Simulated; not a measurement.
# AlB2/SiC/AlB2 under bias

Aim: the current through AlB2/SiC/AlB2 at finite bias, with the potential solved under that bias. Both electrodes are AlB2 AlB2(0001); the barrier is SiC zinc blende(111) (whole bilayers). In the first transport cell, after relaxation, the nearest pair of electrode and barrier is B–Si at 2.82 Å, along the normal, too long for a bond, at the lower face and B–Si at 2.72 Å, at a slant, too long for a bond, at the upper one. A gap without bonds adds to the barrier. All share a net of side 3.01 Å, which strains the lower electrode by +0.0 % and the barrier by -2.8 %, against typed lattice constants near PBE's.

Main program and level: unnamed code; PBE DFT, plane waves, PAW files, in the first sound run; inputs show where later runs differ.

### 1. The starting structure

The cell holds 18 atoms: 4 Al, 8 B, 3 C and 3 Si. Cell: a = 3.010 Å, b = 3.010 Å, c = 33.842 Å, α = 90.0°, β = 90.0°, γ = 120.0°. Vacuum lies along c.

### 2. Relaxing the interfaces

The starting distances are typed guesses, too rough for a quantity that is exponential in distance. A short slab in vacuum serves: only the barrier and the layers next to it are taken over, and later cells can add or drop layers in the barrier's middle. The dipole correction removes the field that unlike faces would set up across the vacuum.

The input, input.yaml:

```yaml
crystal:
  lattice:
    - [3.01, 0.0, 0.0]
    - [-1.505, 2.6067364654, 0.0]
    - [0.0, 0.0, 33.8418315688]
  atoms:
    - { symbol: Al, position: [0.0, 0.0, 0.2363938247] }
    - { symbol: B, position: [0.33333333, 0.66666667, 0.2848545588] }
    - { symbol: B, position: [0.66666667, 0.33333333, 0.2848545588] }
    - { symbol: Al, position: [0.0, 0.0, 0.3333152929] }
    - { symbol: B, position: [0.33333333, 0.66666667, 0.3817760269] }
    - { symbol: B, position: [0.66666667, 0.33333333, 0.3817760269] }
    - { symbol: C, position: [0.0, 0.0, 0.4142801778] }
    - { symbol: Si, position: [0.33333333, 0.66666667, 0.4333290272] }
    - { symbol: C, position: [0.33333333, 0.66666667, 0.4904755753] }
    - { symbol: Si, position: [0.66666667, 0.33333333, 0.5095244247] }
    - { symbol: C, position: [0.66666667, 0.33333333, 0.5666709728] }
    - { symbol: Si, position: [0.0, 0.0, 0.5857198222] }
    - { symbol: B, position: [0.33333333, 0.66666667, 0.6182239731] }
    - { symbol: B, position: [0.66666667, 0.33333333, 0.6182239731] }
    - { symbol: Al, position: [0.0, 0.0, 0.6666847071] }
    - { symbol: B, position: [0.33333333, 0.66666667, 0.7151454412] }
    - { symbol: B, position: [0.66666667, 0.33333333, 0.7151454412] }
    - { symbol: Al, position: [0.0, 0.0, 0.7636061753] }
kpoints:
  mp_grid: { grid: [12, 12, 1] }
scf:
  occupations: { method: fermi_dirac, width: 0.1 }
  max_iter: 150
hamiltonian:
  xc: pbe
efield:
  axis: 3
  dipole_correction: true
relax:
  f_tol: 0.04
  max_steps: 60
output:
  forces: true
```

Command:

```bash
dft run input.yaml --threads 4 --pin off --max-ram 16384MiB --backend cpu --events-out ev --progress --plain --runs-dir out
```

Numbers of over 12 decimals in the logs are rounded to 6 here.

The program printed:

```text
Engine: dft, aarch64-unknown-linux-gnu
Pseudopotentials: kind: paw
Pseudopotential: Al, paw, valence charge 3, recommended cutoff 420 eV (normal), Al.paw
Pseudopotential: B, paw, valence charge 3, recommended cutoff 420 eV (normal), B.paw
Pseudopotential: C, paw, valence charge 4, recommended cutoff 420 eV (normal), C.paw
Pseudopotential: Si, paw, valence charge 4, recommended cutoff 420 eV (normal), Si.paw
Functional definition: PBE
  parameter kappa = 0.804
  parameter beta = 0.066725
  exchange = pbe_x(kappa = kappa, mu = beta*pi^2/3)
  correlation = pbe_c(beta = beta)
Crystal: 18 atoms, lattice volume = 265.532 Å³
Basis set: ecut = 420 eV, 5009 PW (Γ), exchange–correlation on 48×48×480 points (8 copies of the dense FFT grid, shifted against one another)
Bands: 48, of which v1, the nominal top of the filled ones, is band 30 counted from 1 (29 counted from 0)
Symmetry: 6 space group operations
Space group: P3m1 (ITA 156), of the structure as read, at distance tolerance 6.4e-5 Å
k-points: 19 of 144 (time reversal used)
Non-local potential: Al, projectors of the file, l = 0: 2, l = 1: 2, l = 2: 1
Non-local potential: B, projectors of the file, l = 0: 2, l = 1: 2, l = 2: 1
Non-local potential: C, projectors of the file, l = 0: 2, l = 1: 2, l = 2: 1
Non-local potential: Si, projectors of the file, l = 0: 2, l = 1: 2, l = 2: 2
PAW form: soft (Blöchl's): semilocal exchange-correlation on the pseudo side does not see the compensation charge
PAW one-centre angular grid: Al, 110 points (default); XC on 64 Gauss nodes
PAW one-centre angular grid: B, 110 points (default); XC on 64 Gauss nodes
PAW one-centre angular grid: C, 110 points (default); XC on 64 Gauss nodes
PAW one-centre angular grid: Si, 110 points (default); XC on 64 Gauss nodes
Initial density: superposition of atomic densities (neutral atoms: chi_scale 0, normalization atom), corrected by the library's trained network
Initial wavefunctions: pseudopotential atomic-orbital guess
Functional: x = pbe(κ = 0.804, μ = 0.219515), c = pbe(β = 0.066725)
SCF iter   1: F=—  HF=-6045.381160 eV  |F-HF|=—  |Δ(HF+E_count)|=         —  Δρ=1.02e-2  dr2=1.37e1  ethr=1.77e-3  p=0.036 e·Å  D=2.47e-2 V/Å  ΔV_dip=-0.84 eV  dr2_dipole=1.22e1  V_vac-E_F(+/−)=3.73/4.56 eV  ⟨swp⟩=11.4  Hψ=6611  notcnv=0  defer=59
efield: sawtooth ramp at fractional position 0.9500 (placed from the atoms, in the widest stretch of the axis that holds none; the zero of the levels goes with the place), width 0.1000; the density the first Hamiltonian is built on has a dipole p = 0.036 e·Å; the dipole correction subtracts the counter field D = 2.47e-2 V/Å, which shifts the + side's vacuum level by -0.84 eV against the − side's; the planar-averaged density in the ramp window peaks in size at 3.4e-5 e/Å³
preconditioner: auto → LDOS  [metal: Δε(μ)=0.121 eV  Ē_g=10.798 eV  σ=0.100 eV  W_gap=0.29  n_scr=22 (ndim 8)  ℏωp=17.7 eV  f_vac=0.352  D(μ)=2.32/eV (n_scr^D=12)  β→1.0]
SCF iter   2: F=—  HF=-6045.136667 eV  |F-HF|=—  |Δ(HF+E_count)|=   2.44e-1  Δρ=5.83e-3  dr2=4.05e0  ethr=1.77e-3  p=-0.031 e·Å  D=-2.10e-2 V/Å  ΔV_dip=0.71 eV  dr2_dipole=4.48e0  V_vac-E_F(+/−)=5.05/4.34 eV  ⟨swp⟩=3.5  Hψ=1715  notcnv=0  defer=122
SCF iter   3: F=—  HF=-6045.025219 eV  |F-HF|=—  |Δ(HF+E_count)|=   1.11e-1  Δρ=8.95e-4  dr2=8.67e-2  ethr=1.77e-3  p=-0.009 e·Å  D=-6.12e-3 V/Å  ΔV_dip=0.21 eV  dr2_dipole=5.55e-2  V_vac-E_F(+/−)=4.63/4.42 eV  ⟨swp⟩=2.5  Hψ=1169  notcnv=0  defer=117
SCF iter   4: F=—  HF=-6045.025068 eV  |F-HF|=—  |Δ(HF+E_count)|=   1.51e-4  Δρ=2.58e-4  dr2=9.44e-4  ethr=1.44e-4  p=-0.009 e·Å  D=-5.95e-3 V/Å  ΔV_dip=0.20 eV  dr2_dipole=2.51e-5  V_vac-E_F(+/−)=4.61/4.41 eV  ⟨swp⟩=2.2  Hψ=1365  notcnv=0  defer=109
SCF iter   5: F=—  HF=-6045.024939 eV  |F-HF|=—  |Δ(HF+E_count)|=   1.29e-4  Δρ=8.79e-5  dr2=6.79e-5  ethr=1.57e-6  p=-0.008 e·Å  D=-5.67e-3 V/Å  ΔV_dip=0.19 eV  dr2_dipole=2.54e-5  V_vac-E_F(+/−)=4.61/4.42 eV  ⟨swp⟩=2.7  Hψ=1465  notcnv=0  defer=110
SCF iter   6: F=-6045.024889 eV  HF=-6045.024938 eV  |F-HF|=4.84e-5  |Δ(HF+E_count)|=   1.05e-6  Δρ=2.58e-5  dr2=2.47e-5  ethr=6.67e-8  p=-0.008 e·Å  D=-5.58e-3 V/Å  ΔV_dip=0.19 eV  dr2_dipole=2.57e-5  V_vac-E_F(+/−)=4.61/4.42 eV  ⟨swp⟩=5.6  Hψ=3330  notcnv=0
SCF 1 converged in 6 iterations: F = -6045.024889 eV  dr2 = 2.47e-5
  greatest PAW one-centre occupation: 0.676 electrons in one spin orbital (limit 2), on the C atom at site 6 (counted from 0), in its partial waves of l = 0
relax step   1: F+E_penalty+E_count = -6045.02488943 eV  Δ(F+E_penalty+E_count) = +0.000e0 eV  max|allowed force component| = 9.093e0 eV/Å  Δτ_max = 0.0000 Å  (6 SCF iters, dr2 threshold 4.00e-5 eV, accepted)
Initial density: handed on by an earlier stage of this run
Initial wavefunctions: those handed on with the density
SCF iter   1: F=—  HF=-6048.978562 eV  |F-HF|=—  |Δ(HF+E_count)|=         —  Δρ=1.81e-2  dr2=5.36e0  ethr=3.10e-3  p=-0.008 e·Å  D=-5.58e-3 V/Å  ΔV_dip=0.19 eV  dr2_dipole=7.69e-2  V_vac-E_F(+/−)=4.56/4.37 eV  ⟨swp⟩=6.1  Hψ=3495  notcnv=0  defer=88
efield: sawtooth ramp at fractional position 0.9509 (placed anew in the vacuum of the place that an earlier solve handed on: the zero of the levels moves with the ramp), width 0.1000; the density the first Hamiltonian is built on has a dipole p = -0.008 e·Å; the dipole correction subtracts the counter field D = -5.58e-3 V/Å, which shifts the + side's vacuum level by +0.19 eV against the − side's; the planar-averaged density in the ramp window peaks in size at 7.2e-6 e/Å³
preconditioner: auto → LDOS  [metal: Δε(μ)=0.040 eV  Ē_g=10.778 eV  σ=0.100 eV  W_gap=0.10  n_scr=22 (ndim 8)  ℏωp=17.7 eV  f_vac=0.343  D(μ)=3.25/eV (n_scr^D=16)  β→1.0]
SCF iter   2: F=—  HF=-6048.804683 eV  |F-HF|=—  |Δ(HF+E_count)|=   1.74e-1  Δρ=1.33e-2  dr2=1.61e0  ethr=3.10e-3  p=-0.005 e·Å  D=-3.14e-3 V/Å  ΔV_dip=0.11 eV  dr2_dipole=1.75e-2  V_vac-E_F(+/−)=4.54/4.43 eV  ⟨swp⟩=3.6  Hψ=2189  notcnv=0  defer=109
SCF iter   3: F=—  HF=-6048.454390 eV  |F-HF|=—  |Δ(HF+E_count)|=   3.50e-1  Δρ=2.09e-3  dr2=1.00e-1  ethr=2.69e-3  p=-0.006 e·Å  D=-4.14e-3 V/Å  ΔV_dip=0.14 eV  dr2_dipole=2.38e-3  V_vac-E_F(+/−)=4.57/4.43 eV  ⟨swp⟩=2.6  Hψ=1568  notcnv=0  defer=115
SCF iter   4: F=—  HF=-6048.446197 eV  |F-HF|=—  |Δ(HF+E_count)|=   8.19e-3  Δρ=4.85e-4  dr2=4.93e-3  ethr=1.67e-4  p=-0.005 e·Å  D=-3.51e-3 V/Å  ΔV_dip=0.12 eV  dr2_dipole=8.27e-4  V_vac-E_F(+/−)=4.57/4.45 eV  ⟨swp⟩=2.3  Hψ=1482  notcnv=0  defer=114
[...]
relax step   5: F+E_penalty+E_count = -6053.02371254 eV  Δ(F+E_penalty+E_count) = -6.800e-1 eV  max|allowed force component| = 1.836e0 eV/Å  Δτ_max = 0.2000 Å  (5 SCF iters, dr2 threshold 1.00e-4 eV, accepted)
relax step   6: F+E_penalty+E_count = -6053.50768276 eV  Δ(F+E_penalty+E_count) = -4.840e-1 eV  max|allowed force component| = 1.274e0 eV/Å  Δτ_max = 0.2000 Å  (5 SCF iters, dr2 threshold 1.00e-4 eV, accepted)
relax step   7: F+E_penalty+E_count = -6053.81860073 eV  Δ(F+E_penalty+E_count) = -3.109e-1 eV  max|allowed force component| = 5.320e-1 eV/Å  Δτ_max = 0.2000 Å  (5 SCF iters, dr2 threshold 1.00e-4 eV, accepted)
relax step   8: F+E_penalty+E_count = -6053.95650154 eV  Δ(F+E_penalty+E_count) = -1.379e-1 eV  max|allowed force component| = 1.517e-1 eV/Å  Δτ_max = 0.2000 Å  (6 SCF iters, dr2 threshold 4.94e-5 eV, accepted)
relax step   9: F+E_penalty+E_count = -6053.92326461 eV  Δ(F+E_penalty+E_count) = +3.324e-2 eV  max|allowed force component| = 8.755e-1 eV/Å  Δτ_max = 0.1383 Å  (7 SCF iters, dr2 threshold 1.87e-6 eV, rejected (line search))
relax step  10: F+E_penalty+E_count = -6053.96923353 eV  Δ(F+E_penalty+E_count) = -1.273e-2 eV  max|allowed force component| = 4.150e-2 eV/Å  Δτ_max = 0.0691 Å  (7 SCF iters, accepted)
SCF iter   1: F=—  HF=-6053.980153 eV  |F-HF|=—  |Δ(HF+E_count)|=         —  Δρ=2.58e-3  dr2=5.48e-2  ethr=1.16e-3  p=-0.009 e·Å  D=-6.09e-3 V/Å  ΔV_dip=0.21 eV  dr2_dipole=7.42e-5  V_vac-E_F(+/−)=4.54/4.33 eV  ⟨swp⟩=3.0  Hψ=2000  notcnv=0  defer=134
efield: sawtooth ramp at fractional position 0.9509 (handed on by an earlier solve), width 0.1000; the density the first Hamiltonian is built on has a dipole p = -0.009 e·Å; the dipole correction subtracts the counter field D = -6.09e-3 V/Å, which shifts the + side's vacuum level by +0.21 eV against the − side's; the planar-averaged density in the ramp window peaks in size at 3.2e-5 e/Å³
preconditioner: auto → LDOS  [metal: Δε(μ)=0.034 eV  Ē_g=10.245 eV  σ=0.100 eV  W_gap=0.09  n_scr=22 (ndim 8)  ℏωp=17.7 eV  f_vac=0.293  D(μ)=3.36/eV (n_scr^D=16)  β→1.0]
SCF iter   2: F=—  HF=-6053.975477 eV  |F-HF|=—  |Δ(HF+E_count)|=   4.68e-3  Δρ=1.58e-3  dr2=1.96e-2  ethr=9.14e-5  p=-0.009 e·Å  D=-5.83e-3 V/Å  ΔV_dip=0.20 eV  dr2_dipole=1.60e-3  V_vac-E_F(+/−)=4.53/4.33 eV  ⟨swp⟩=2.2  Hψ=1635  notcnv=0  defer=132
SCF iter   3: F=—  HF=-6053.971247 eV  |F-HF|=—  |Δ(HF+E_count)|=   4.23e-3  Δρ=2.01e-4  dr2=4.40e-4  ethr=3.27e-5  p=-0.009 e·Å  D=-5.88e-3 V/Å  ΔV_dip=0.20 eV  dr2_dipole=2.78e-6  V_vac-E_F(+/−)=4.54/4.34 eV  ⟨swp⟩=2.3  Hψ=1276  notcnv=0  defer=132
SCF iter   4: F=—  HF=-6053.971155 eV  |F-HF|=—  |Δ(HF+E_count)|=   9.25e-5  Δρ=4.97e-5  dr2=3.64e-5  ethr=7.33e-7  p=-0.009 e·Å  D=-6.04e-3 V/Å  ΔV_dip=0.20 eV  dr2_dipole=7.64e-7  V_vac-E_F(+/−)=4.54/4.33 eV  ⟨swp⟩=3.2  Hψ=1597  notcnv=0  defer=132
SCF iter   5: F=—  HF=-6053.971057 eV  |F-HF|=—  |Δ(HF+E_count)|=   9.73e-5  Δρ=1.06e-5  dr2=1.07e-6  ethr=6.06e-8  p=-0.009 e·Å  D=-6.00e-3 V/Å  ΔV_dip=0.20 eV  dr2_dipole=2.53e-7  V_vac-E_F(+/−)=4.54/4.33 eV  ⟨swp⟩=2.3  Hψ=1157  notcnv=0  defer=132
SCF iter   6: F=-6053.971057 eV  HF=-6053.971057 eV  |F-HF|=2.20e-8  |Δ(HF+E_count)|=   2.19e-7  Δρ=3.29e-6  dr2=8.11e-8  ethr=1.67e-10  p=-0.009 e·Å  D=-6.00e-3 V/Å  ΔV_dip=0.20 eV  dr2_dipole=2.75e-8  V_vac-E_F(+/−)=4.54/4.33 eV  ⟨swp⟩=5.9  Hψ=3639  notcnv=0
WARN: efield: at this solve's end the planar-averaged density reaches 2.49e-5 e/Å³ inside the ramp window [0.9213, 0.0804] (bound 1e-5 e/Å³); the window's nearer edge stands 4.25 Å from this solve's nearest atom along the axis. Its work functions, free energy, forces, stress, dipole, levels and responses can be off, and this figure does not tell by how much. A short vacuum, a low `basis.ecutwfc` or `basis.ecutrho_ratio` and negative occupations (`scf.occupations.method`) can put density there. See the manual's quickstart, § The vacuum guard
SCF 11 converged in 6 iterations: F = -6053.971057 eV  dr2 = 8.11e-8
relax step  11: F+E_penalty+E_count = -6053.97105741 eV  Δ(F+E_penalty+E_count) = -1.824e-3 eV  max|allowed force component| = 2.374e-2 eV/Å  Δτ_max = 0.0331 Å  (6 SCF iters, accepted)
SCF converged after 6 iterations
Free energy (F): -6053.971057 eV
Harris-Foulkes:  -6053.971057 eV  (|F-HF|=2.20e-8)
Internal energy: -6053.857170 eV  (E = F + TS)
E sigma→0 (E₀):  -6053.914114 eV
Entropy (-TS):   -0.113887 eV (-6.327 meV/atom)
Fermi energy:    5.035930 eV
Dipole field:    D = -0.006190 V/Å  (p = -0.009083 e·Å, saw-weighted, corrected)
Work function:   Φ+ = 4.5411 eV   Φ− = 4.3316 eV
Levels:          The Fermi level and band energies are counted from a zero that moves with the ramp; work functions are not
Vacuum region:   at the solve's end the planar-averaged density reaches 2.49e-5 e/Å³ inside the ramp window [0.9213, 0.0804] (bound 1e-5 e/Å³)
--- Per-component energies (eV) ---
  E_band       = -63.263414
  E_kinetic    = 896.876378
  E_local      = -37327.315242  (includes V_loc(G=0)·N_el)
  E_nonlocal   = 288.559245
  E_hartree    = 18446.918036
  E_xc         = -735.015639
  E_vxc        = -752.457397  (∫ρ·V_xc dr)
  E_paw        = -4333.596944  (= ΣΔE_a)
  E_vpaw       = -62.786872  (= ΣTr[D̂ρ^β])
  E_aug_tail   = 0.000013  (compensation charges beyond the density's cutoff)
  E_efield     = 0.000028  (sawtooth field / dipole correction)
  E_vefield    = -0.010396  (∫n·V_field dr)
  E_ewald      = 16709.716954
  E_smearing   = -0.113887  (= −TS)
  E_closure    = -0.000000  (closes the sum)
  Σ components = -6053.971057   (vs F -6053.971057, Δ=0.00e0)
--- Forces (eV/Å), atoms counted from 1 ---
  atom   1  Al     0.00000000    -0.00000000    -0.00589850
  atom   2  B      0.00000000     0.00000000     0.00072746
  atom   3  B     -0.00000000    -0.00000000    -0.00359069
  atom   4  Al     0.00000000    -0.00000000     0.02374367
  atom   5  B      0.00000000     0.00000000    -0.01555282
  atom   6  B      0.00000000    -0.00000000    -0.01867657
  atom   7  C      0.00000000     0.00000000    -0.00007749
  atom   8  Si     0.00000000    -0.00000000     0.00080451
  atom   9  C     -0.00000000     0.00000000     0.00563725
  atom  10  Si     0.00000000    -0.00000000    -0.00174913
  atom  11  C     -0.00000000     0.00000000     0.00247347
  atom  12  Si     0.00000000    -0.00000000    -0.00083856
  atom  13  B      0.00000000     0.00000000     0.01331129
  atom  14  B      0.00000000    -0.00000000    -0.01059266
  atom  15  Al    -0.00000000     0.00000000     0.00353843
  atom  16  B      0.00000000     0.00000000    -0.00022610
  atom  17  B      0.00000000    -0.00000000     0.00226119
  atom  18  Al    -0.00000000     0.00000000     0.00468443
  max |Σ_I F_I| component: 2.08e-5 eV/Å
--- Relaxed structure (11 steps of the walk, 10 accepted, 0 SCFs on fresh bases) ---
  F+E_penalty+E_count = -6053.97105741 eV   max|allowed force component| = 2.374e-2 eV/Å
  atoms:
    - { symbol: Al, position: [0, 0, 0.205980] }
    - { symbol: B, position: [0.333333, 0.666667, 0.256891] }
    - { symbol: B, position: [0.666667, 0.333333, 0.256776] }
    - { symbol: Al, position: [0, 0, 0.306800] }
    - { symbol: B, position: [0.333333, 0.666667, 0.349851] }
    - { symbol: B, position: [0.666667, 0.333333, 0.350374] }
    - { symbol: C, position: [0, 0, 0.419226] }
    - { symbol: Si, position: [0.333333, 0.666667, 0.433162] }
    - { symbol: C, position: [0.333333, 0.666667, 0.490610] }
    - { symbol: Si, position: [0.666667, 0.333333, 0.509167] }
    - { symbol: C, position: [0.666667, 0.333333, 0.565566] }
    - { symbol: Si, position: [0, 0, 0.585619] }
    - { symbol: B, position: [0.333333, 0.666667, 0.647375] }
    - { symbol: B, position: [0.666667, 0.333333, 0.649079] }
    - { symbol: Al, position: [0, 0, 0.693614] }
    - { symbol: B, position: [0.333333, 0.666667, 0.743435] }
    - { symbol: B, position: [0.666667, 0.333333, 0.742458] }
    - { symbol: Al, position: [0, 0, 0.794018] }
```

Wall time 60 s (4 threads of Arm Neoverse V1, shared host); peak memory 0.74 GiB; 3.9 min of CPU time.

Step by step:

| step | energy less that of the first step (eV) | largest force component (eV/Å) |
| --- | --- | --- |
| 1 | 0.0000 | 9.0934 |
| 2 | -3.4210 | 5.8908 |
| 3 | -6.2626 | 2.4698 |
| 4 | -7.3188 | 1.9278 |
| 5 | -7.9988 | 1.8359 |
| 6 | -8.4828 | 1.2737 |
| 7 | -8.7937 | 0.5320 |
| 8 | -8.9316 | 0.1517 |
| 9 | -8.8984 | 0.8755 |
| 10 | -8.9443 | 0.0415 |
| 11 | -8.9462 | 0.0237 |

Relaxation step 9 was tried and not accepted.

The run keeps the 6 symmetry operations that it works with, so distortions that break them were not tested.

The atoms that moved most (Å):

| atom | dx | dy | dz | length |
| --- | --- | --- | --- | --- |
| B5 | 0.000 | 0.000 | -1.080 | 1.080 |
| B6 | 0.000 | 0.000 | -1.063 | 1.063 |
| B14 | 0.000 | 0.000 | 1.044 | 1.044 |
| Al1 | 0.000 | 0.000 | -1.029 | 1.029 |
| Al18 | 0.000 | 0.000 | 1.029 | 1.029 |
| B13 | 0.000 | 0.000 | 0.987 | 0.987 |
| B16 | 0.000 | 0.000 | 0.957 | 0.957 |
| B3 | 0.000 | 0.000 | -0.950 | 0.950 |

This step gave:

- free energy: -6053.9711 eV
- Fermi energy: 5.036 eV

The largest force component on a free atom ends at 0.024 eV/Å. At one or more of this run's solves the program warned of density in the dipole ramp over its bound, where dipole, forces and levels can be off.

(Part 1 of 3 ends here.)

[Logs are printed without paths, hosts, clocks, repeated set-up lines and the standing remarks that a program may print on its own settings, such as how far it seeks lower states.]

[Hosts, paths, dates, database ids (printed as entryN), source tags and the programs' standing remarks are cut or masked in the printed files.]
